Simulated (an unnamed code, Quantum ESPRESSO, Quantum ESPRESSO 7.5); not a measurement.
## 1T-GeSe2, 1 layer: biaxial strain by an ASE script

Aim: band edges, gap and stiffness of 1T-GeSe2, 1 layer under biaxial strain.

Main program and level: Quantum ESPRESSO 7.5; plane-wave DFT, PBE, GBRV ultrasoft pseudopotentials (geometry by the unnamed code with PAW datasets; geometry under PBE).

**1. Starting point**

The cell holds 3 atoms: 2 Se and 1 Ge. Cell: a = 3.289 Å, b = 3.289 Å, c = 17.596 Å, α = 90.0°, β = 90.0°, γ = 120.0°. It derives from GeSe2. Vacuum lies along c.

Coordinates:

```cif
data_structure
_symmetry_space_group_name_H-M 'P 1'
_symmetry_Int_Tables_number 1
_cell_length_a 3.2887
_cell_length_b 3.2887
_cell_length_c 17.5959
_cell_angle_alpha 90.000
_cell_angle_beta 90.000
_cell_angle_gamma 120.000
_cell_volume 164.82
loop_
_atom_site_label
_atom_site_type_symbol
_atom_site_fract_x
_atom_site_fract_y
_atom_site_fract_z
_atom_site_occupancy
Se1 Se 0.66667 0.33333 0.42623 1
Ge2 Ge 0.00000 0.00000 0.50000 1
Se3 Se 0.33333 0.66667 0.57377 1
```

This sheet is a model structure: its symmetry is held, and its stability is not tested here.

**2. Relaxation with the unnamed code**

The geometry comes first, from a plane-wave PAW code, so that the later runs on this slab share one structure.

The input, input.yaml:

```yaml
crystal:
  lattice:
    - [3.28874, 0.0, 0.0]
    - [-1.64437, 2.8481323864, 0.0]
    - [0.0, 0.0, 17.5959427863]
  atoms:
    - { symbol: Se, position: [0.6666666667, 0.3333333333, 0.4262346207] }
    - { symbol: Ge, position: [0.0, 0.0, 0.5] }
    - { symbol: Se, position: [0.3333333333, 0.6666666667, 0.5737653793] }
kpoints:
  mp_grid: { grid: [12, 12, 1] }
hamiltonian:
  xc: pbe
scf:
  occupations: { method: fermi_dirac, width: 0.05 }
  convergence: { dr2_threshold: 1.0e-08 }
efield:
  axis: 3
  dipole_correction: true
  ramp_position: 0.97
  ramp_width: 0.04
relax:
  f_tol: 0.01
  cell: { fix: [c, alpha, beta] }
output:
  write_potential: true
  write_density: true
  volumetric_format: npy
```

On the command line:

```
> dft run input.yaml --threads 2 --pin off --max-ram 4096MiB --backend cpu --events-out ev --progress --plain --runs-dir out
```

Numbers of over 12 decimals in the logs are rounded to 6 here.

Log:

```text
Warning: relax.cell: scf.convergence.dr2_threshold = 1e-8 eV is looser than the 3e-10 eV advised for a relaxation that steers and ends on the stress (1e-10 eV for each atom of the cell: 3). What an SCF threshold leaves in a stress goes as its square root, and in the free energy as the threshold itself, and one threshold admits the most on a small cell: [figures from the program's tests cut] Set scf.convergence.dr2_threshold to 3e-10 eV or tighter. The threshold is an SCF's pass mark: one that does not reach it within its budget of iterations ends unconverged, or closes short of it on a stop that the run arms, and scf.convergence.dr2_threshold's page says what that costs each kind of run
Engine: dft, aarch64-unknown-linux-gnu
Pseudopotentials: kind: paw
Pseudopotential: Se, paw, valence charge 16, recommended cutoff 420 eV (normal), Se.paw
Pseudopotential: Ge, paw, valence charge 14, recommended cutoff 420 eV (normal), Ge.paw
Functional definition: PBE
  parameter kappa = 0.804
  parameter beta = 0.066725
  exchange = pbe_x(kappa = kappa, mu = beta*pi^2/3)
  correlation = pbe_c(beta = beta)
Crystal: 3 atoms, lattice volume = 164.817 Å³
Basis set: ecut = 420 eV, 3263 PW (Γ), exchange–correlation on 48×48×240 points (8 copies of the dense FFT grid, shifted against one another)
Bands: 28, of which v1, the nominal top of the filled ones, is band 23 counted from 1 (22 counted from 0)
Symmetry: 6 space group operations
k-points: 19 of 144 (time reversal used)
Non-local potential: Se, projectors of the file, l = 0: 2, l = 1: 2, l = 2: 3, l = 3: 1
Non-local potential: Ge, projectors of the file, l = 0: 2, l = 1: 2, l = 2: 3, l = 3: 1
PAW form: soft (Blöchl's): semilocal exchange-correlation on the pseudo side does not see the compensation charge
PAW one-centre angular grid: Se, 590 points (default); XC on 64 Gauss nodes
PAW one-centre angular grid: Ge, 590 points (default); XC on 64 Gauss nodes
Initial density: superposition of atomic densities (neutral atoms: chi_scale 0, normalization atom), corrected by the library's trained network
Initial wavefunctions: pseudopotential atomic-orbital guess
Functional: x = pbe(κ = 0.804, μ = 0.219515), c = pbe(β = 0.066725)
SCF iter   1: F=—  HF=-15231.221793 eV  |F-HF|=—  |Δ(HF+E_count)|=         —  Δρ=1.84e-3  dr2=1.63e-2  ethr=1.77e-3  p=0.000 e·Å  D=4.42e-4 V/Å  ΔV_dip=-0.01 eV  dr2_dipole=8.08e-7  V_vac-E_F(+/−)=5.19/5.20 eV  ⟨swp⟩=10.1  Hψ=2830  notcnv=0
efield: sawtooth ramp at fractional position 0.9700 (set: `efield.ramp_position`, or a place that a band, a saddle search or an elastic batch's reference lends), width 0.0400; the density the first Hamiltonian is built on has a dipole p = 0.000 e·Å; the dipole correction subtracts the counter field D = 4.42e-4 V/Å, which shifts the + side's vacuum level by -0.01 eV against the − side's; the planar-averaged density in the ramp window peaks in size at 6.7e-5 e/Å³
preconditioner: auto → LDOS  [insulator: Δε(μ)=0.226 eV  Ē_g=18.835 eV  σ=0.050 eV  W_gap=0.54  n_scr=12 (ndim 8)  ℏωp=14.7 eV  f_vac=0.660  D(μ)=0.61/eV (n_scr^D=4)  ε∞_Penn≈1.6  β→1.0]
SCF iter   2: F=—  HF=-15231.228186 eV  |F-HF|=—  |Δ(HF+E_count)|=   6.39e-3  Δρ=1.80e-3  dr2=2.56e-2  ethr=3.55e-5  p=-0.000 e·Å  D=-1.89e-4 V/Å  ΔV_dip=0.00 eV  dr2_dipole=4.85e-7  V_vac-E_F(+/−)=5.47/5.46 eV  ⟨swp⟩=4.3  Hψ=1460  notcnv=0  defer=14
SCF iter   3: F=—  HF=-15231.221703 eV  |F-HF|=—  |Δ(HF+E_count)|=   6.48e-3  Δρ=3.66e-4  dr2=4.76e-4  ethr=3.55e-5  p=-0.000 e·Å  D=-5.69e-6 V/Å  ΔV_dip=0.00 eV  dr2_dipole=1.24e-9  V_vac-E_F(+/−)=5.28/5.28 eV  ⟨swp⟩=3.3  Hψ=1084  notcnv=0  defer=14
SCF iter   4: F=—  HF=-15231.221581 eV  |F-HF|=—  |Δ(HF+E_count)|=   1.22e-4  Δρ=4.56e-5  dr2=4.19e-6  ethr=1.03e-6  p=0.000 e·Å  D=5.12e-6 V/Å  ΔV_dip=-0.00 eV  dr2_dipole=1.86e-9  V_vac-E_F(+/−)=5.30/5.30 eV  ⟨swp⟩=3.1  Hψ=1040  notcnv=0  defer=14
SCF iter   5: F=—  HF=-15231.221559 eV  |F-HF|=—  |Δ(HF+E_count)|=   2.25e-5  Δρ=1.46e-5  dr2=3.39e-7  ethr=9.10e-9  p=-0.000 e·Å  D=-8.22e-6 V/Å  ΔV_dip=0.00 eV  dr2_dipole=1.43e-10  V_vac-E_F(+/−)=5.30/5.30 eV  ⟨swp⟩=2.1  Hψ=973  notcnv=0  defer=14
SCF iter   6: F=—  HF=-15231.221558 eV  |F-HF|=—  |Δ(HF+E_count)|=   3.01e-8  Δρ=3.73e-6  dr2=1.49e-8  ethr=7.37e-10  p=-0.000 e·Å  D=-4.55e-6 V/Å  ΔV_dip=0.00 eV  dr2_dipole=1.44e-11  V_vac-E_F(+/−)=5.30/5.30 eV  ⟨swp⟩=2.9  Hψ=1063  notcnv=0  defer=14
SCF iter   7: F=-15231.221559 eV  HF=-15231.221559 eV  |F-HF|=3.77e-9  |Δ(HF+E_count)|=   2.59e-8  Δρ=1.31e-6  dr2=2.07e-9  ethr=2.17e-11  p=-0.000 e·Å  D=-5.77e-6 V/Å  ΔV_dip=0.00 eV  dr2_dipole=2.17e-12  V_vac-E_F(+/−)=5.30/5.30 eV  ⟨swp⟩=9.9  Hψ=3659  notcnv=0
SCF 1 converged in 7 iterations: F = -15231.221559 eV  dr2 = 2.07e-9
  greatest PAW one-centre occupation: 1.000 electrons in one spin orbital (limit 2), on the Se atom at site 2 (counted from 0), in its partial waves of l = 2
relax step   1: F+E_penalty+E_count = -15231.22155852 eV  Δ(F+E_penalty+E_count) = +0.000e0 eV  max|allowed force component| = 5.657e0 eV/Å  Δτ_max = 0.0000 Å  P = +14.598 GPa  Ω = 164.817 Å³  fix = [c, alpha, beta]  reactions: c +14.275 GPa  (7 SCF iters, accepted)
Crystal: 3 atoms, lattice volume = 171.633 Å³
Basis set: ecut = 420 eV, 3359 PW (Γ), exchange–correlation on 48×48×240 points (8 copies of the dense FFT grid, shifted against one another)
Initial density: handed on by an earlier stage of this run
Initial wavefunctions: those handed on with the density
iter 1 solved again at ethr=1.83e-4 eV; its pass at ethr=3.10e-3 eV (dr2=8.40e-2 eV) is discarded
SCF iter   1: F=—  HF=-15232.976463 eV  |F-HF|=—  |Δ(HF+E_count)|=         —  Δρ=7.72e-3  dr2=8.31e-2  ethr=1.83e-4  p=-0.000 e·Å  D=-3.43e-5 V/Å  ΔV_dip=0.00 eV  dr2_dipole=3.77e-9  V_vac-E_F(+/−)=5.01/5.01 eV  ⟨swp⟩=2.0  Hψ=3138  notcnv=0
efield: sawtooth ramp at fractional position 0.9700 (set: `efield.ramp_position`, or a place that a band, a saddle search or an elastic batch's reference lends), width 0.0400; the density the first Hamiltonian is built on has a dipole p = -0.000 e·Å; the dipole correction subtracts the counter field D = -3.43e-5 V/Å, which shifts the + side's vacuum level by +0.00 eV against the − side's; the planar-averaged density in the ramp window peaks in size at 3.3e-5 e/Å³
preconditioner: auto → LDOS  [metal: Δε(μ)=0.073 eV  Ē_g=10.811 eV  σ=0.050 eV  W_gap=0.34  n_scr=18 (ndim 8)  ℏωp=11.3 eV  f_vac=0.638  D(μ)=1.16/eV (n_scr^D=6)  β→1.0]
[...]
SCF iter   7: F=-15233.418252 eV  HF=-15233.418252 eV  |F-HF|=2.00e-8  |Δ(HF+E_count)|=   1.12e-7  Δρ=1.74e-6  dr2=4.69e-9  ethr=2.17e-11  p=-0.000 e·Å  D=-2.17e-5 V/Å  ΔV_dip=0.00 eV  dr2_dipole=1.48e-13  V_vac-E_F(+/−)=5.41/5.41 eV  ⟨swp⟩=10.0  Hψ=3813  notcnv=0
SCF 3 converged in 7 iterations: F = -15233.418252 eV  dr2 = 4.69e-9
relax step   3: F+E_penalty+E_count = -15233.41825181 eV  Δ(F+E_penalty+E_count) = -4.561e-1 eV  max|allowed force component| = 6.767e-1 eV/Å  Δτ_max = 0.0045 Å  P = +2.134 GPa  Ω = 188.522 Å³  energy of the carried Pulay correction = -1.645e-3 eV  fix = [c, alpha, beta]  reactions: c +1.709 GPa  (7 SCF iters, accepted)
[...]
relax step   4: F+E_penalty+E_count = -15233.50957781 eV  Δ(F+E_penalty+E_count) = -9.133e-2 eV  max|allowed force component| = 1.619e-1 eV/Å  Δτ_max = 0.0222 Å  P = +0.486 GPa  Ω = 196.930 Å³  energy of the carried Pulay correction = -2.177e-3 eV  fix = [c, alpha, beta]  reactions: c +0.387 GPa  (7 SCF iters, accepted)
[...]
relax step   5: F+E_penalty+E_count = -15233.51548697 eV  Δ(F+E_penalty+E_count) = -5.909e-3 eV  max|allowed force component| = 2.184e-2 eV/Å  Δτ_max = 0.0072 Å  P = +0.055 GPa  Ω = 199.503 Å³  energy of the carried Pulay correction = -2.334e-3 eV  fix = [c, alpha, beta]  reactions: c +0.040 GPa  (6 SCF iters, accepted)
[...]
relax step   6: F+E_penalty+E_count = -15233.51556153 eV  Δ(F+E_penalty+E_count) = -7.456e-5 eV  max|allowed force component| = 3.974e-3 eV/Å  Δτ_max = 0.0019 Å  P = -0.005 GPa  Ω = 199.779 Å³  energy of the carried Pulay correction = -2.351e-3 eV  fix = [c, alpha, beta]  reactions: c -0.024 GPa  (5 SCF iters, accepted)
[...]
relax step   7: F+E_penalty+E_count = -15233.52105727 eV  Δ(F+E_penalty+E_count) = -5.496e-3 eV  max|allowed force component| = 5.503e-3 eV/Å  Δτ_max = 0.0000 Å  P = +0.046 GPa  Ω = 199.779 Å³  fix = [c, alpha, beta]  reactions: c -0.013 GPa  stress off target by 7.63e-2 GPa on what of the cell is left free  SCF on the basis re-selected at this cell (its energy is not comparable with the rows above)  (6 SCF iters)
[...]
relax step   8: F+E_penalty+E_count = -15233.52119005 eV  Δ(F+E_penalty+E_count) = -1.328e-4 eV  max|allowed force component| = 3.477e-3 eV/Å  Δτ_max = 0.0014 Å  P = +0.005 GPa  Ω = 200.293 Å³  energy of the carried Pulay correction = -2.163e-5 eV  fix = [c, alpha, beta]  reactions: c -0.008 GPa  (5 SCF iters, accepted)
iter 1 solved again at ethr=2.31e-7 eV; its pass at ethr=3.10e-3 eV (dr2=1.06e-4 eV) is discarded
SCF iter   1: F=—  HF=-15233.520241 eV  |F-HF|=—  |Δ(HF+E_count)|=         —  Δρ=6.45e-5  dr2=1.73e-7  ethr=2.31e-7  p=-0.000 e·Å  D=-2.06e-5 V/Å  ΔV_dip=0.00 eV  dr2_dipole=2.97e-14  V_vac-E_F(+/−)=5.60/5.60 eV  ⟨swp⟩=3.5  Hψ=3719  notcnv=0
efield: sawtooth ramp at fractional position 0.9700 (set: `efield.ramp_position`, or a place that a band, a saddle search or an elastic batch's reference lends), width 0.0400; the density the first Hamiltonian is built on has a dipole p = -0.000 e·Å; the dipole correction subtracts the counter field D = -2.06e-5 V/Å, which shifts the + side's vacuum level by +0.00 eV against the − side's; the planar-averaged density in the ramp window peaks in size at 2.7e-5 e/Å³
preconditioner: auto → LDOS  [insulator: Δε(μ)=0.113 eV  Ē_g=9.933 eV  σ=0.050 eV  W_gap=0.51  n_scr=40 (ndim 8)  ℏωp=10.5 eV  f_vac=0.640  D(μ)=1.14/eV (n_scr^D=4)  ε∞_Penn≈2.1  β→1.0]
SCF iter   2: F=—  HF=-15233.521212 eV  |F-HF|=—  |Δ(HF+E_count)|=   9.71e-4  Δρ=8.72e-7  dr2=1.71e-9  ethr=2.17e-11  p=-0.000 e·Å  D=-2.04e-5 V/Å  ΔV_dip=0.00 eV  dr2_dipole=2.92e-14  V_vac-E_F(+/−)=5.60/5.60 eV  ⟨swp⟩=10.6  Hψ=4423  notcnv=0
SCF iter   3: F=-15233.521212 eV  HF=-15233.521212 eV  |F-HF|=2.55e-10  |Δ(HF+E_count)|=  8.91e-10  Δρ=3.98e-7  dr2=5.25e-10  ethr=3.72e-12  p=-0.000 e·Å  D=-2.05e-5 V/Å  ΔV_dip=0.00 eV  dr2_dipole=7.24e-14  V_vac-E_F(+/−)=5.60/5.60 eV  ⟨swp⟩=6.1  Hψ=3181  notcnv=0
SCF 9 converged in 3 iterations: F = -15233.521212 eV  dr2 = 5.25e-10
relax step   9: F+E_penalty+E_count = -15233.52121200 eV  Δ(F+E_penalty+E_count) = -2.195e-5 eV  max|allowed force component| = 3.481e-3 eV/Å  Δτ_max = 0.0000 Å  P = +0.005 GPa  Ω = 200.293 Å³  fix = [c, alpha, beta]  reactions: c -0.008 GPa  stress off target by 1.21e-2 GPa on what of the cell is left free  SCF on the basis re-selected at this cell (its energy is not comparable with the rows above)  (3 SCF iters)
basis re-selected at this cell: Δ(F+E_penalty+E_count) = -2.195e-5 eV, ΔP = -0.000 GPa vs the last step (what re-selecting the basis moved, of the pressure what is left beyond the Pulay correction that the steps carried, after the strain that the cell walked since its last selection, with what the two solves' SCF thresholds leave and, on support functions, any second-order correction that the steps lacked; it is no m [...]
SCF converged after 3 iterations
Free energy (F): -15233.521212 eV
Harris-Foulkes:  -15233.521212 eV  (|F-HF|=2.55e-10)
Internal energy: -15233.512302 eV  (E = F + TS)
E sigma→0 (E₀):  -15233.516757 eV
Entropy (-TS):   -0.008910 eV (-2.970 meV/atom)
Fermi energy:    -0.821056 eV
Dipole field:    D = -0.000021 V/Å  (p = -0.000023 e·Å, saw-weighted, corrected)
Work function:   Φ+ = 5.5968 eV   Φ− = 5.5965 eV
Levels:          The Fermi level and band energies are counted from a zero that moves with the ramp; work functions are not
--- Per-component energies (eV) ---
  E_band       = -1317.677768
  E_kinetic    = 346.950544
  E_local      = -33501.295733  (includes V_loc(G=0)·N_el)
  E_nonlocal   = -771.701922
  E_hartree    = 16372.635583
  E_xc         = -282.796470
  E_vxc        = -259.440450  (∫ρ·V_xc dr)
  E_paw        = -5843.949769  (= ΣΔE_a)
  E_vpaw       = 122.536864  (= ΣTr[D̂ρ^β])
  E_aug_tail   = -0.000844  (compensation charges beyond the density's cutoff)
  E_efield     = 0.000000  (sawtooth field / dipole correction)
  E_vefield    = 0.000169  (∫n·V_field dr)
  E_ewald      = 8446.646307
  E_smearing   = -0.008910  (= −TS)
  E_closure    = 0.000000  (closes the sum)
  Σ components = -15233.521212   (vs F -15233.521212, Δ=0.00e0)
--- Forces (eV/Å), atoms counted from 1 ---
  atom   1  Se     0.00000000     0.00000000     0.00348101
  atom   2  Ge    -0.00000000    -0.00000000     0.00000049
  atom   3  Se    -0.00000000     0.00000000    -0.00348143
  max |Σ_I F_I| component: 7.42e-8 eV/Å
--- Stress (GPa, compression-positive) ---
        0.012100      -0.000000      -0.000000
       -0.000000       0.012100      -0.000000
        0.000000      -0.000000      -0.008418
  P = ⅓ Tr σ = 0.0053 GPa (0.053 kbar)
--- Band table (eV; the first three rows and the last of 19) ---
  k-point 0: bands = [... 19 lower, -1.4264, -1.4264, -0.9868, -0.9868, 0.2915, 2.3082, 3.2299, 3.2299, ... 1 higher]
  k-point 1: bands = [... 19 lower, -2.2763, -1.7466, -1.4336, -0.8708, 0.8125, 2.7128, 3.2072, 3.4009, ... 1 higher]
  k-point 2: bands = [... 19 lower, -2.4559, -2.2744, -2.1461, -0.8651, 0.9813, 2.8181, 3.8124, 4.0886, ... 1 higher]
  k-point 18: bands = [... 19 lower, -5.1697, -4.8386, -2.0372, -2.0372, 0.2874, 4.2206, 4.2206, 5.2359, ... 1 higher]
--- Relaxed structure (7 steps of the walk, 7 accepted, 2 SCFs on fresh bases) ---
  F+E_penalty+E_count = -15233.52121200 eV   max|allowed force component| = 3.481e-3 eV/Å   (the final SCF, on the basis selected at the relaxed cell)
  cell:  # Å, volume = 200.2928 Å³
    - [3.625443, 0.0, 0]
    - [-1.812722, 3.139726, 0]
    - [0, 0, 17.5959427863]
  atoms:
    - { symbol: Se, position: [0.666667, 0.333333, 0.413704] }
    - { symbol: Ge, position: [0, 0, 0.500000] }
    - { symbol: Se, position: [0.333333, 0.666667, 0.586295] }
```

Run time: 36 s. Hardware: 2 threads of Arm Neoverse V1, shared host; peak memory 0.46 GiB; 70 s of CPU time.

Step by step:

| step | energy less that of the first step (eV) | largest force component (eV/Å) | pressure (GPa) | volume (Å³) |
| --- | --- | --- | --- | --- |
| 1 | 0.0000 | 5.6568 | 14.60 | 164.82 |
| 2 | -1.7406 | 1.3513 | 5.82 | 171.63 |
| 3 | -2.1967 | 0.6767 | 2.13 | 188.52 |
| 4 | -2.2880 | 0.1619 | 0.49 | 196.93 |
| 5 | -2.2939 | 0.0218 | 0.05 | 199.50 |
| 6 | -2.2940 | 0.0040 | 0.00 | 199.78 |
| 7* | -2.2995 | 0.0055 | 0.05 | 199.78 |
| 8 | -2.2996 | 0.0035 | 0.01 | 200.29 |
| 9* | -2.2997 | 0.0035 | 0.01 | 200.29 |

Relaxation steps marked * repeat the geometry before them on a plane-wave basis chosen anew for their cell, so energy and pressure can jump there.

Forces are held to the 6 operations that the run works with; a distortion that breaks them can't arise in this run.

| cell as run | before | after | change |
| --- | --- | --- | --- |
| a (Å) | 3.289 | 3.625 | +10.2 % |
| b (Å) | 3.289 | 3.625 | +10.2 % |

The atoms that moved most (Å, along periodic axes as changes of fractional coordinates times the final cell, across vacuum about the mean position):

| atom | dx | dy | dz | length |
| --- | --- | --- | --- | --- |
| Se1 | 0.000 | 0.000 | -0.220 | 0.220 |
| Se3 | 0.000 | 0.000 | 0.220 | 0.220 |

Final coordinates:

```xyz
3
Lattice="3.6254 0.0000 0.0000 -1.8127 3.1397 0.0000 0.0000 0.0000 17.5959" Properties=species:S:1:pos:R:3
Se    1.8127    1.0466    7.2795
Ge    0.0000    0.0000    8.7980
Se    0.0000    2.0932   10.3164
```

Numbers from this step:

```
free energy                     : -15233.5212 eV
energy at zero smearing         : -15233.5168 eV
smearing term TS                : 0.008910 eV
Fermi energy                    : -0.8211 eV
symmetry operations             : 6
work function of the upper face : 5.597 eV
work function of the lower face : 5.596 eV
dipole along the normal         : -2.31e-5 e·Å
```

[end of part 1 of 2]

[Logs are printed without paths, hosts, clocks, repeated set-up lines and the standing remarks that a program may print on its own settings, such as how far it seeks lower states.]

[Hosts, paths, dates, database ids (printed as entryN), source tags and the programs' standing remarks are cut or masked in the printed files.]

[Maps of the electrostatic potential energy from the unnamed code leave out the sawtooth potential of an applied field or a dipole correction, so their vacuum need not be flat; planar profiles and work functions include it.]
